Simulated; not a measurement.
# Surface bands of Ge(111)-(1x1)-Tl, top site, H below, part 2 of 3

Which states of Ge(111)-(1x1)-Tl, top site, H below live at the surface?

Plane-wave DFT, PBE, built-in PAW (the session's first sound run).

So far, work function, upper face (eV): step 2 (relaxation) 4.17.

### 3. Bands and layer weights

Projections on the atoms tell how each level spreads over the atomic layers. In a slab this thin or layered, weight on the outer layers doesn't make a level a surface state.

input.yaml

```yaml
crystal:
  lattice:
    - [4.002224383, 0.0, 0.0]
    - [-2.0011121915, 3.4660279874, 0.0]
    - [0.0, 0.0, 36.0381607254]
  atoms:
    - { symbol: H, position: [0.0, 0.0, 0.2481403413] }
    - { symbol: Ge, position: [0.0, 0.0, 0.2913578215] }
    - { symbol: Ge, position: [0.6666666667, 0.3333333333, 0.3140268649] }
    - { symbol: Ge, position: [0.6666666667, 0.3333333333, 0.3820339953] }
    - { symbol: Ge, position: [0.3333333333, 0.6666666667, 0.4047030387] }
    - { symbol: Ge, position: [0.3333333333, 0.6666666667, 0.4737912995] }
    - { symbol: Ge, position: [0.0, 0.0, 0.4980401962] }
    - { symbol: Ge, position: [0.0, 0.0, 0.567115343] }
    - { symbol: Ge, position: [0.6666666667, 0.3333333333, 0.5915819627] }
    - { symbol: Ge, position: [0.6666666667, 0.3333333333, 0.6606453052] }
    - { symbol: Ge, position: [0.3333333333, 0.6666666667, 0.6871437859] }
    - { symbol: Tl, position: [0.3333333333, 0.6666666667, 0.7683691424] }
kpoints:
  mp_grid: { grid: [12, 12, 1] }
  band_path:
    path: [[0, 0, 0], [0.5, 0, 0], [0.33333333, 0.33333333, 0], [0, 0, 0]]
    npoints: 24
hamiltonian:
  xc: pbe
scf:
  occupations: { method: fermi_dirac, width: 0.05 }
  convergence: { dr2_threshold: 1.0e-09 }
efield:
  axis: 3
  dipole_correction: true
  ramp_position: 0.97
  ramp_width: 0.06
output:
  fatbands: true
  dos: { projected: true, e_range: [-8, 5] }
  write_potential: true
  write_density: true
  volumetric_format: npy
  elf: true
```

Command:

```bash
> dft run input.yaml --threads 4 --pin off --max-ram 12288MiB --backend cpu --events-out ev --progress --plain --runs-dir out
```

Numbers of over 12 decimals in the logs are rounded to 6 here.

What it wrote:

```text
[...]
Crystal: 12 atoms, lattice volume = 499.915 Å³
Basis set: ecut = 420 eV, 9841 PW (Γ)
Bands: 93, of which v1, the nominal top of the filled ones, is band 77 counted from 1 (76 counted from 0)
Symmetry: 6 space group operations
[...]
k-points: 19 of 144 (time reversal used)
[...]
SCF iter   1: F=—  HF=-54408.744886 eV  |F-HF|=—  |Δ(HF+E_count)|=         —  Δρ=2.26e-3  dr2=5.76e-1  ethr=1.77e-3  p=0.052 e·Å  D=1.87e-2 V/Å  ΔV_dip=-0.67 eV  dr2_dipole=2.71e-1  V_vac-E_F(+/−)=4.07/4.75 eV  ⟨swp⟩=5.7  Hψ=6224  notcnv=0  defer=80
[...]
SCF iter  11: F=-54408.712091 eV  HF=-54408.712091 eV  |F-HF|=3.64e-11  |Δ(HF+E_count)|=  8.44e-10  Δρ=2.01e-7  dr2=2.99e-10  ethr=1.00e-12  p=0.017 e·Å  D=6.22e-3 V/Å  ΔV_dip=-0.22 eV  dr2_dipole=4.30e-12  V_vac-E_F(+/−)=4.23/4.45 eV  ⟨swp⟩=11.3  Hψ=5391  notcnv=0
SCF 1 converged in 11 iterations: F = -54408.712091 eV  dr2 = 2.99e-10
[...]
NSCF: frozen V_eff on 73 k-points
efield: sawtooth ramp at fractional position 0.9700 (kept from the solve that this one continues, or follows in the run), width 0.0600; the density the first Hamiltonian is built on has a dipole p = 0.017 e·Å; the dipole correction subtracts the counter field D = 6.22e-3 V/Å, which shifts the + side's vacuum level by -0.22 eV against the − side's; the planar-averaged density in the ramp window peaks in size at 7.5e-6 e/Å³
[...]
SCF converged after 11 iterations
Free energy (F): -54408.712091 eV
[...]
Internal energy: -54408.686707 eV  (E = F + TS)
E sigma→0 (E₀):  -54408.699399 eV
Entropy (-TS):   -0.025384 eV (-2.115 meV/atom)
Fermi energy:    2.202012 eV
Dipole field:    D = 0.006219 V/Å  (p = 0.017181 e·Å, saw-weighted, corrected)
Work function:   Φ+ = 4.2291 eV   Φ− = 4.4532 eV
[...]
--- Band table (eV; the first three rows and the last of 19) ---
  k-point 0: bands = [... 73 lower, 2.3194, 2.3194, 2.7895, 2.7895, 2.8264, 3.0174, 3.2115, 3.4691, ... 12 higher]
  k-point 1: bands = [... 73 lower, 1.9296, 2.1369, 2.1817, 2.6469, 3.5609, 3.7139, 3.9324, 4.1299, ... 12 higher]
  k-point 2: bands = [... 73 lower, 1.4804, 1.8435, 2.0375, 2.3030, 3.8131, 4.1881, 4.3112, 4.4755, ... 12 higher]
  k-point 18: bands = [... 73 lower, -0.0414, 0.0971, 0.1899, 1.9835, 2.8189, 2.8293, 4.3555, 4.3626, ... 12 higher]
```

Wall time 2.8 min (4 threads of Arm Neoverse V1, shared host); peak memory 2.6 GiB; 11 min of CPU time.

The column dr2 measures how far the density is from self-consistency, as an energy; F and HF (Harris–Foulkes) agree once it is small.

Numbers from this step:

```
energy at zero smearing        : -54408.6994 eV
work function, upper face      : 4.229 eV
work function, lower face      : 4.453 eV
dipole along the normal        : 0.01718 e·Å
step between the vacuum levels : -0.2241 eV
```

The density of states has structure finer than the step of the table below, so its rows give means over 0.5 eV, whole bins alone (the curve runs from -8 to 2 eV). Peaks (eV: height): -7.06: 9.96, -4.03: 13.3, -3.44: 12.1, -2.30: 11.5, -1.97: 8.36, -0.25: 11.1, 1.97: 9.53.

The density of states by energy, zero at the Fermi level; means over each step:

| energy (eV) | density of states (states/eV a cell) |
| --- | --- |
| -7.5 | 2.96 |
| -7.0 | 4.79 |
| -6.5 | 3.58 |
| -6.0 | 2.60 |
| -5.5 | 1.25 |
| -5.0 | 3.43 |
| -4.5 | 0.788 |
| -4.0 | 3.30 |
| -3.5 | 4.97 |
| -3.0 | 5.56 |
| -2.5 | 6.83 |
| -2.0 | 7.26 |
| -1.5 | 5.95 |
| -1.0 | 4.36 |
| -0.5 | 3.87 |
| 0.0 | 3.72 |
| 0.5 | 1.08 |
| 1.0 | 0.955 |
| 1.5 | 4.32 |

Projected DOS per atom over height of the atomic layer and energy from the Fermi level. Layers: H Ge Ge Ge Ge Ge Ge Ge Ge Ge Ge Tl from below.

Ten even steps from '0' (0.00 states/eV) to '9' (1.85 states/eV), each cell a mean:
```
022333322113
011111100003
000000000002
000000000004
000000112257
000000111244
011112222230
022233332320
034434433430
033433333320
033443344320
132233332100
022112211000
242110000000
000000000000
000000000129
000000000001
000001111113
000111111222
012222222223
022222111010
011111100010
```
Columns: height of the atomic layer (Å) from 8.94 to 27.7 (not evenly spaced); rows upwards: energy from the Fermi level (eV) from -7.96 to 1.95.

Shares of the projected weight; 12 atomic layers. Electronic bands along the path, in eV, zero at the Fermi level:

| point | band 74 | band 75 | band 76 | band 77 | band 78 | band 79 | band 80 | band 81 |
| --- | --- | --- | --- | --- | --- | --- | --- | --- |
| Γ | 0.12 | 0.12 | 0.59 | 0.59 | 0.62 | 0.82 | 1.01 | 1.27 |
| halfway | -1.12 | -0.74 | -0.29 | -0.29 | 1.35 | 1.59 | 1.85 | 1.98 |
| M | -1.73 | -1.35 | -0.90 | -0.54 | -0.41 | 1.07 | 1.24 | 1.49 |
| halfway | -2.40 | -1.95 | -1.53 | -0.31 | -0.13 | 1.69 | 1.97 | 2.36 |
| K | -2.24 | -2.10 | -2.01 | -0.22 | 0.62 | 0.63 | 2.15 | 2.16 |
| halfway | -1.66 | -1.38 | -0.99 | -0.12 | 1.63 | 2.22 | 2.45 | 2.66 |
| Γ | 0.12 | 0.12 | 0.59 | 0.59 | 0.62 | 0.82 | 1.01 | 1.27 |

Of the projections kept (top two layers, bottom two layers, interior), the largest for each band there; the rest of the weight can lie on other orbitals:

| point | band 74 | band 75 | band 76 | band 77 | band 78 | band 79 | band 80 | band 81 |
| --- | --- | --- | --- | --- | --- | --- | --- | --- |
| Γ | interior 0.82 | interior 0.82 | interior 0.63 | interior 0.63 | interior 0.91 | interior 0.52 | interior 0.88 | interior 0.85 |
| M | interior 0.76 | interior 0.80 | interior 0.68 | top two layers 0.91 | top two layers 0.57 | interior 0.72 | interior 0.91 | interior 0.90 |
| K | interior 0.94 | interior 0.91 | interior 0.87 | top two layers 0.80 | top two layers 0.91 | top two layers 0.94 | interior 0.86 | interior 0.85 |
| Γ | interior 0.82 | interior 0.82 | interior 0.63 | interior 0.63 | interior 0.91 | interior 0.52 | interior 0.88 | interior 0.85 |

Surface states, by row:

| point | level (eV from the Fermi level) | share on the top two layers | share on the bottom two layers |
| --- | --- | --- | --- |
| K | -0.2185 | 0.8037 | 4.87e-4 |
| K | 0.6169 | 0.9108 | 1.98e-4 |
| K | 0.6273 | 0.9375 | 1.53e-4 |
| M | -0.5448 | 0.9101 | 5.18e-4 |

Electrostatic potential energy in the ca plane at fractional y = 0.000, with atoms of H and Ge within 0.2 Å of it. With pseudopotentials it is smooth inside the atoms' cores, unlike the true potential.

Ten even steps from '0' (-28 eV) to '9' (7 eV), each cell a mean:
```
99999999999999999995252000279999999999999840
99999999999999999999885101589999999999999873
99999999999999999999998656889999999999999987
99999999999999999999999888889999888889999888
99999999999999999999999998888998877788998888
99999999999999999999999998788998877788998878
99999999999999999999999988888999887888999888
99999999999999999999998877889999988899999988
99999999999999999999987424689999999999999975
99999999999999999997674000379999999999999851
99999999999999999992042000168999999999999840
```
Columns run along c (16.0 Å, from fractional 0.05 to 0.49 of the cell; values clipped at the 3rd and 97th percentile), rows up along a (4.0 Å). Atoms in or near the plane, at fractional coordinates: H at (0.25, 0.00), Ge at (0.29, 0.00).

ELF in the ca plane at fractional y = 0.000, with atoms of H and Ge within 0.2 Å of it. It is the smooth field of the valence electrons, not physical close to the nuclei.

Values in units of 1e-1, 6 rows by 16 columns, each cell a mean:
```
0.0 0.0 0.0 0.0 0.2 4.9 9.8 9.4 2.8 3.1 2.0 0.4 0.9 0.4 1.1 3.7
0.0 0.0 0.0 0.0 0.0 1.2 5.7 5.4 4.1 5.9 2.5 2.1 4.6 2.6 1.8 5.6
0.0 0.0 0.0 0.0 0.0 0.0 0.1 0.3 2.7 4.8 3.3 4.3 7.1 4.8 3.1 4.6
0.0 0.0 0.0 0.0 0.0 0.1 0.6 0.9 3.2 5.4 3.1 3.9 6.8 4.5 2.9 5.1
0.0 0.0 0.0 0.0 0.0 2.3 7.9 7.4 3.9 5.3 2.3 1.4 3.3 1.7 1.5 5.2
0.0 0.0 0.0 0.0 0.2 5.5 9.9 9.6 2.4 2.5 2.0 0.2 0.5 0.3 1.1 3.2
```
Columns run along c (16.0 Å, from fractional 0.05 to 0.49 of the cell), rows up along a (4.0 Å). Atoms in or near the plane, at fractional coordinates: H at (0.25, 0.00), Ge at (0.29, 0.00).

Valence density in the ca plane at fractional y = 0.000, with atoms of H and Ge within 0.2 Å of it. It is the smooth field of the valence electrons, not physical close to the nuclei.

Values in e/Å³, 6 rows by 16 columns, each cell a mean:
```
 3  1  8  0  0  0  0  0  0  0  0  0  0  0  0  0
 0  0  0  0  0  0  0  0  0  0  0  0  0  0  0  0
 0  0  0  0  0  0  0  0  0  0  0  0  0  0  0  0
 0  0  0  0  0  0  0  0  0  0  0  0  0  0  0  0
 0  0  1  0  0  0  0  0  0  0  0  0  0  0  0  0
 6  1 16  0  0  0  0  0  0  0  0  0  0  0  0  0
```
Columns run along c (16.0 Å, from fractional 0.51 to 0.95 of the cell), rows up along a (4.0 Å). Atoms in or near the plane, at fractional coordinates: Ge at (0.57, 0.00).

The work function of the upper face is 4.23 eV.

### 4. With spin-orbit coupling

This step: plane-wave DFT, PBE, fully relativistic PAW with spin-orbit coupling.

Heavy atoms split their bands by spin-orbit coupling, so the bands are run again with fully relativistic files.

input.yaml, the sections that differ from step 3:

```yaml
hamiltonian:
  xc: pbe
  pseudopotentials: { kind: paw_fr }
magnetization:
  noncollinear: true
  spin_orbit: true
scf:
  occupations: { method: fermi_dirac, width: 0.05 }
  convergence: { dr2_threshold: 1.0e-08 }
output:
  fatbands: true
  write_potential: true
  write_density: true
  volumetric_format: npy
kpoints:
  mp_grid: { grid: [12, 12, 1] }
  band_path:
    path: [[0, 0, 0], [0.5, 0, 0], [0.33333333, 0.33333333, 0], [0, 0, 0]]
    npoints: 14
# crystal, efield: as in step 3
```

What it wrote:

```text
[...]
non-collinear run that drives no moment, with spin-orbit: no starting moment large enough to seed its density (crystal.atoms[].spin), no starting occupations that ask for one, no magnetisation constraint and no magnetic field, so the semilocal B_xc is pinned to zero
Crystal: 12 atoms, lattice volume = 499.915 Å³
Basis set: ecut = 420 eV, 9841 PW (Γ)
Bands: 186, of which v1, the nominal top of the filled ones, is band 154 counted from 1 (153 counted from 0)
Symmetry: 6 space group operations + 6 with time reversal
[...]
k-points: 19 of 144 (time reversal used)
Projection manifold: j_resolved (fully-relativistic pseudo-atomic orbitals)
[...]
SCF iter   1: F=—  HF=-54446.654291 eV  |F-HF|=—  |Δ(HF+E_count)|=         —  Δρ=2.65e-2  dr2=9.93e0  dr2_m=0.00e0 (ungated)  ethr=3.10e-3  |M|=0.00e0 ∫|m|=0.00e0 μB  |m|>n=0.0e0 m-floor=0.0e0 τ_xc=0.0e0  β_m=1.00  p=-0.000 e·Å  D=-9.08e-7 V/Å  ΔV_dip=0.00 eV  dr2_dipole=2.06e0  V_vac-E_F(+/−)=5.62/5.62 eV  ⟨swp⟩=6.1  Hψ=15574  notcnv=0  defer=106
[...]
spin=Noncollinear: LDOS preconditioning applied to the charge; magnetization (m_x, m_y, m_z) channels mix plain (no charge-response kernel on spin).
SCF iter   2: F=—  HF=-54448.226708 eV  |F-HF|=—  |Δ(HF+E_count)|=    1.57e0  Δρ=1.74e-2  dr2=5.54e1  dr2_m=0.00e0 (ungated)  ethr=3.10e-3  |M|=0.00e0 ∫|m|=0.00e0 μB  |m|>n=0.0e0 m-floor=0.0e0 τ_xc=0.0e0  β_m=0.49  p=0.235 e·Å  D=8.52e-2 V/Å  ΔV_dip=-3.07 eV  dr2_dipole=1.99e1  V_vac-E_F(+/−)=1.98/5.05 eV  ⟨swp⟩=3.9  Hψ=5339  notcnv=0  defer=412  recentre
[...]
SCF iter  13: F=-54445.540640 eV  HF=-54445.540640 eV  |F-HF|=4.15e-10  |Δ(HF+E_count)|=   1.94e-8  Δρ=5.59e-7  dr2=3.49e-9  dr2_m=0.00e0 (ungated)  ethr=6.49e-12  |M|=0.00e0 ∫|m|=0.00e0 μB  |m|>n=0.0e0 m-floor=0.0e0 τ_xc=0.0e0  p=0.009 e·Å  D=3.35e-3 V/Å  ΔV_dip=-0.12 eV  dr2_dipole=3.30e-13  V_vac-E_F(+/−)=4.32/4.44 eV  ⟨swp⟩=12.6  Hψ=14295  notcnv=0
SCF 1 converged in 13 iterations: F = -54445.540640 eV  dr2 = 3.49e-9
[...]
SCF converged after 13 iterations
Magnetization: |M| = 0.0000 μB,  M = (+0.0000, +0.0000, +0.0000) μB
Absolute magnetization: 0.0000 μB (∫|m|)
  site 0: m = (+0.0000, +0.0000, +0.0000) μB, |m| = 0.0000 μB  (R = 0.64 Å)
  site 1: m = (+0.0000, +0.0000, +0.0000) μB, |m| = 0.0000 μB  (R = 0.64 Å)
  site 2: m = (+0.0000, +0.0000, +0.0000) μB, |m| = 0.0000 μB  (R = 1.01 Å)
  site 3: m = (+0.0000, +0.0000, +0.0000) μB, |m| = 0.0000 μB  (R = 1.01 Å)
  site 4: m = (+0.0000, +0.0000, +0.0000) μB, |m| = 0.0000 μB  (R = 1.01 Å)
  site 5: m = (+0.0000, +0.0000, +0.0000) μB, |m| = 0.0000 μB  (R = 1.02 Å)
  site 6: m = (+0.0000, +0.0000, +0.0000) μB, |m| = 0.0000 μB  (R = 1.02 Å)
  site 7: m = (+0.0000, +0.0000, +0.0000) μB, |m| = 0.0000 μB  (R = 1.02 Å)
  site 8: m = (+0.0000, +0.0000, +0.0000) μB, |m| = 0.0000 μB  (R = 1.02 Å)
  site 9: m = (+0.0000, +0.0000, +0.0000) μB, |m| = 0.0000 μB  (R = 1.03 Å)
  site 10: m = (+0.0000, +0.0000, +0.0000) μB, |m| = 0.0000 μB  (R = 1.03 Å)
  site 11: m = (+0.0000, +0.0000, +0.0000) μB, |m| = 0.0000 μB  (R = 1.21 Å)
Free energy (F): -54445.540640 eV
[...]
Internal energy: -54445.515528 eV  (E = F + TS)
E sigma→0 (E₀):  -54445.528084 eV
Entropy (-TS):   -0.025111 eV (-2.093 meV/atom)
Fermi energy:    2.188358 eV
Dipole field:    D = 0.003353 V/Å  (p = 0.009263 e·Å, saw-weighted, corrected)
Work function:   Φ+ = 4.3201 eV   Φ− = 4.4409 eV
[...]
--- Band table (eV; the first three rows and the last of 19) ---
  k-point 0: bands = [... 150 lower, 2.6275, 2.6275, 2.8017, 2.8017, 2.8205, 2.8205, 2.9836, 2.9836, ... 28 higher]
  k-point 1: bands = [... 150 lower, 2.1517, 2.1725, 2.5878, 2.5882, 3.5355, 3.5362, 3.6694, 3.6840, ... 28 higher]
  k-point 2: bands = [... 150 lower, 1.9601, 2.0136, 2.2460, 2.2483, 3.7577, 3.7762, 4.1583, 4.1625, ... 28 higher]
  k-point 18: bands = [... 150 lower, 0.1310, 0.1447, 1.8317, 1.8429, 2.5953, 2.6099, 3.1764, 3.1961, ... 28 higher]
```

Elapsed: 18 min, on 4 threads; peak memory 7.5 GiB.

This step gave:

```yaml
energy_at_zero_smearing: -54445.5281 eV
work_function_upper_face: 4.320 eV
work_function_lower_face: 4.441 eV
dipole_along_the_normal: 0.009263 e·Å
step_between_the_vacuum_levels: -0.1208 eV
```

Shares of the projected weight; 12 atomic layers. Electronic bands along the path, in eV, zero at the Fermi level:

| point | band 151 | band 152 | band 153 | band 154 | band 155 | band 156 | band 157 | band 158 |
| --- | --- | --- | --- | --- | --- | --- | --- | --- |
| Γ | 0.44 | 0.44 | 0.61 | 0.61 | 0.63 | 0.63 | 0.80 | 0.80 |
| halfway | -0.41 | -0.36 | -0.30 | -0.28 | 1.30 | 1.32 | 1.54 | 1.59 |
| M | -0.95 | -0.95 | -0.66 | -0.66 | -0.32 | -0.32 | 1.05 | 1.05 |
| halfway | -1.56 | -1.54 | -0.48 | -0.44 | -0.04 | -0.01 | 1.66 | 1.67 |
| K | -2.06 | -2.04 | -0.36 | -0.35 | 0.41 | 0.42 | 0.99 | 1.01 |
| halfway | -1.03 | -1.02 | -0.23 | -0.12 | 1.54 | 1.59 | 2.18 | 2.21 |
| Γ | 0.44 | 0.44 | 0.61 | 0.61 | 0.63 | 0.63 | 0.80 | 0.80 |

Of the projections kept (top two layers, bottom two layers, interior), the largest for each band there; the rest of the weight can lie on other orbitals:

| point | band 151 | band 152 | band 153 | band 154 | band 155 | band 156 | band 157 | band 158 |
| --- | --- | --- | --- | --- | --- | --- | --- | --- |
| Γ | interior 0.64 | interior 0.64 | interior 0.91 | interior 0.91 | interior 0.65 | interior 0.65 | interior 0.51 | interior 0.51 |
| M | interior 0.69 | interior 0.69 | top two layers 0.80 | top two layers 0.80 | top two layers 0.67 | top two layers 0.67 | interior 0.71 | interior 0.71 |
| K | interior 0.86 | interior 0.88 | top two layers 0.83 | top two layers 0.84 | top two layers 0.89 | top two layers 0.91 | top two layers 0.88 | top two layers 0.91 |
| Γ | interior 0.64 | interior 0.64 | interior 0.91 | interior 0.91 | interior 0.65 | interior 0.65 | interior 0.51 | interior 0.51 |

Surface states, by row:

| point | level (eV from the Fermi level) | share on the top two layers | share on the bottom two layers |
| --- | --- | --- | --- |
| K | -0.3566 | 0.8275 | 4.15e-4 |
| K | -0.3455 | 0.8371 | 3.98e-4 |
| K | 0.4069 | 0.8918 | 2.64e-4 |
| K | 0.4216 | 0.9079 | 2.59e-4 |
| K | 0.988 | 0.877 | 4.52e-4 |
| K | 1.008 | 0.9144 | 4.04e-4 |
| M | -0.6598 | 0.7953 | 0.005909 |
| M | -0.6598 | 0.7953 | 0.005909 |
| M | -0.3169 | 0.6743 | 0.01085 |
| M | -0.3169 | 0.6743 | 0.01085 |

The work function of the upper face is 4.32 eV.

[end of part 2 of 3]

[Logs are printed without paths, hosts, clocks, repeated set-up lines and the standing remarks that a program may print on its own settings, such as how far it seeks lower states.]

[Hosts, paths, dates, database ids (printed as entryN), source tags and the programs' standing remarks are cut or masked in the printed files.]

[Maps of the electrostatic potential energy from the program leave out the sawtooth potential of an applied field or a dipole correction, so their vacuum need not be flat; planar profiles and work functions include it.]

[The density of states shown here was stored with 400 of the rows of the run's finer table, so its peaks can read low, often by over a quarter, or be missed, and its means over a window can be off by a tenth or more.]
